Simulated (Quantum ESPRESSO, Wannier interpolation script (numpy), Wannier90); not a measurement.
# W: Hall response along the path from bcc to fcc, part 2 of 2

Aim: follow the Hall response of W as the cell is stretched from bcc to fcc at fixed volume.

Quantum ESPRESSO and Wannier90; PBE, plane waves, spinors with spin–orbit coupling; Wannier interpolation.

So far. Step 6 (Interpolation on dense meshes): On the meshes from coarse to fine the spin Hall component z:xy at 300 K reads -810, -811 and -811 (hbar/e) S/cm. The last step changes it by under 1 %, so at the Fermi energy the sum has settled for this model. Step 7 (SCF on spinors, Quantum ESPRESSO): The run, held to time reversal, converged; its Fermi energy lies at 22.60 eV on this program's zero.

## 9. Interpolation on dense meshes

Level of this step: Wannier interpolation of PBE plane-wave DFT on spinors with spin-orbit coupling, PseudoDojo norm-conserving fully relativistic potentials; rigid bands, intrinsic parts (Wannier interpolation script (numpy)).

The same sums are made on Wannier90's model.

The input, berry.in:

```
seed = w
model = wannier90
reduce_mesh = true
fermi_energy = 22.59811
temperature = 300
threads = 8
electrons = 6
meshes = 42 42 42  96 96 96  138 138 138
outer_window = 12.73 64.46
frozen_window = 12.73 25.6
l_leaves_out = 2  # p shells of the metals
broadening = 0.1
```

Run with:

```console
$ python berry.py berry.in
```

Log:

```text
Wannier interpolation of Berry-phase quantities

 bands 38, functions 18, k-points 216 (6 6 6), neighbours 12
 states in the outer window: 34 to 36; frozen: 4 to 12
 subspace: Omega_I = 16.7208 A^2 [...]; least singular value of the projections 3.99e-02; [...]; share on the trial orbitals 0.9710
 total spread 28.5245 A^2
   n      centre (A)                     spread (A^2)
   1    0.0000    0.0000    0.0000     2.0984
   2    0.0000    0.0000    0.0000     2.0984
   3    0.0000    0.0000    0.0000     2.2907
   4    0.0000    0.0000    0.0000     2.2907
   5    0.0000    0.0000    0.0000     2.2566
   6    0.0000    0.0000    0.0000     2.2566
[...]
sums are averaged over 32 operations of the point group (16 with time reversal)
 Fermi level of the model for 6 electrons at 300 K: 22.5815 eV (-17 meV from the typed one)
 model ready after 5 s

 anomalous Hall conductivity at the Fermi level (S/cm)
   mesh            T = 0: yz          zx          xy    |  T: yz          zx          xy       seconds   points summed
   42   42   42          0.0         0.0         0.0  |         0.0         0.0         0.0       5.5     74088
   96   96   96          0.0         0.0         0.0  |         0.0         0.0         0.0       5.6     75384
  138  138  138          0.0         0.0         0.0  |         0.0         0.0         0.0      14.5    202176
 mesh 42 42 42: spin Hall z:xy x:yz y:zx    -837.2    -872.8    -853.0; orbital    4442.9    4875.7    4474.6; Nernst   0.000   0.000   0.000
 mesh 96 96 96: spin Hall z:xy x:yz y:zx    -835.3    -872.9    -852.6; orbital    4442.6    4875.7    4475.9; Nernst   0.000   0.000   0.000
 mesh 138 138 138: spin Hall z:xy x:yz y:zx    -835.6    -873.2    -852.8; orbital    4442.6    4875.4    4475.5; Nernst   0.000   0.000   0.000
 largest part removed by the averaging on the shifted mesh 42 42 42 (noise of model and mesh): ahc 0, shc 2, ohc 6

 at the Fermi level, T = 300 K: states below 6.000, density of states 0.419 /eV a cell
[...]
plasma energies xx yy zz (eV):    7.078    7.078    6.800
[...]
spin Hall conductivity ((hbar/e) S/cm); rows current, columns field
   x         0.0        0.0        0.0
             0.0        0.0     -873.2
             0.0      852.8        0.0
   y         0.0        0.0      873.2
             0.0        0.0        0.0
          -852.8        0.0        0.0
   z         0.0     -835.6        0.0
           835.6        0.0        0.0
             0.0        0.0        0.0
 orbital (atom-centred) Hall conductivity ((hbar/e) S/cm); rows current, columns field
   x         0.0        0.0        0.0
             0.0        0.0     4875.4
             0.0    -4475.5        0.0
   y         0.0        0.0    -4875.4
             0.0        0.0        0.0
          4475.5        0.0        0.0
   z         0.0     4442.6        0.0
         -4442.6        0.0        0.0
             0.0        0.0        0.0
[...]
done after 31 s
```

Wall time 31 s (8 threads of Arm Neoverse V1, shared host); peak memory 0.33 GiB; 3.8 min of CPU time.

The model follows the run's bands within 1.5 eV of the Fermi energy to 16 meV r.m.s. and 55 meV at worst, inside the 50 and 400 meV that were set as limits.

On the meshes from coarse to fine the spin Hall component z:xy at 300 K reads -837, -835 and -836 (hbar/e) S/cm. The last step changes it by under 1 %, so at the Fermi energy the sum has settled for this model.

## 10. The other members

The remaining members follow the same steps, on meshes that follow the cell. Their meshes and the values on the three meshes of the zone sum are listed; a run whose values don't stand shows the reason.

```csv
run,SCF mesh,Wannier mesh,finest sum,spin Hall value on the three meshes
c/a = 1.118,10×10×10,6×6×6,138×138×138,"-864, -864, -864"
c/a = 1.178,10×10×10,6×6×6,144×144×144,"-851, -851, -851"
c/a = 1.237,10×10×10,7×7×7,140×140×140,"-823, -826, -824"
c/a = 1.296,10×10×10,7×7×7,140×140×140,"-862, -862, -862"
c/a = 1.355,10×10×10,7×7×7,140×140×140,"-1035, -1035, -1035"
c/a = 1.414,9×9×9,6×6×6,138×138×138,"-1242, -1242, -1242"
```

## 11. Side by side

| run | spin Hall conductivity ((hbar/e) S/cm) | miss along the path near the Fermi energy, r.m.s. (eV) |
| --- | --- | --- |
| c/a = 1.000 | -811 | 0.0158 |
| c/a = 1.059 | -836 | 0.016 |
| c/a = 1.118 | -864 | 0.0186 |
| c/a = 1.178 | -851 | 0.0195 |
| c/a = 1.237 | -824 | 0.0164 |
| c/a = 1.296 | -862 | 0.01 |
| c/a = 1.355 | -1035 | 0.025 |
| c/a = 1.414 | -1242 | 0.0228 |

The runs together, line z:xy. Table of spin Hall conductivity, z:xy by shift of the Fermi energy, zero at the neutral filling; values in (hbar/e) S/cm:

```
shift of the Fermi energy (eV)  c/a = 1.000  c/a = 1.059  c/a = 1.118  c/a = 1.178  c/a = 1.237  c/a = 1.296
                         -1.50         -568         -578         -755         -852         -973         -586
                         -1.40         -724         -631         -678         -830         -915         -789
                         -1.25         -869         -675         -649         -706         -913        -1073
                         -1.15         -945         -765         -705         -722         -838        -1095
                         -1.00        -1040         -893         -853         -876         -888        -1041
                         -0.90        -1088         -956         -948         -993        -1036         -992
                         -0.80        -1098        -1012        -1023        -1103        -1170        -1088
                         -0.65        -1052        -1016        -1086        -1201        -1300        -1272
                         -0.55        -1016         -994        -1088        -1218        -1328        -1345
                         -0.40         -963         -951        -1050        -1194        -1273        -1348
                         -0.30         -925         -920        -1003        -1129        -1173        -1251
                         -0.20         -887         -893         -960        -1024        -1047        -1083
                         -0.05         -830         -850         -888         -880         -873         -900
                          0.00         -811         -836         -864         -851         -824         -862
                          0.05         -793         -818         -839         -825         -787         -830
                          0.20         -736         -743         -757         -741         -736         -740
                          0.30         -681         -677         -691         -689         -722         -699
                          0.40         -619         -612         -632         -646         -716         -708
                          0.55         -541         -531         -559         -594         -673         -732
                          0.65         -498         -488         -517         -554         -637         -721
                          0.80         -444         -435         -461         -459         -575         -704
                          0.90         -414         -406         -419         -368         -483         -687
                          1.00         -390         -379         -361         -276         -402         -614
                          1.15         -359         -337         -243         -186         -320         -465
                          1.25         -341         -298         -168         -161         -245         -404
                          1.40         -316         -221        -77.3         -135         -163         -324
                          1.50         -296         -164        -32.4         -104         -124         -287
```

## 12. Outcome

```yaml
spin_hall_conductivity_z_xy_c_a_1p000: -811 (hbar/e) S/cm
spin_hall_conductivity_z_xy_c_a_1p059: -836 (hbar/e) S/cm
spin_hall_conductivity_z_xy_c_a_1p118: -864 (hbar/e) S/cm
spin_hall_conductivity_z_xy_c_a_1p178: -851 (hbar/e) S/cm
spin_hall_conductivity_z_xy_c_a_1p237: -824 (hbar/e) S/cm
spin_hall_conductivity_z_xy_c_a_1p296: -862 (hbar/e) S/cm
spin_hall_conductivity_z_xy_c_a_1p355: -1035 (hbar/e) S/cm
spin_hall_conductivity_z_xy_c_a_1p414: -1242 (hbar/e) S/cm
```

In words: Along the series the spin Hall conductivity reads -811, -836, -864, -851, -824, -862, -1035 and -1242 (hbar/e) S/cm ; its largest size is found for c/a = 1.414. The cells are built from the volumes of the elements and weren't relaxed. Only the intrinsic part is computed; wherever there are carriers, scattering adds side-jump and skew parts of either sign. The atoms were not relaxed.

[Logs and program files are shortened in this print: banners, set-up blocks, solver, clock and traceback lines can be left out without a mark of their own.]

[Logs are printed without paths, hosts, clocks, repeated set-up lines and the standing remarks that a program may print on its own settings, such as how far it seeks lower states.]

[Hosts, paths, dates, database ids (printed as entryN), source tags and the programs' standing remarks are cut or masked in the printed files.]

[Where a cell is said to come from a database of computed structures, the database is the Materials Project.]

[Lattice constants of own cells that a recipe calls measured were typed without a cited source.]

[This study's Quantum ESPRESSO runs used version 7.5.]
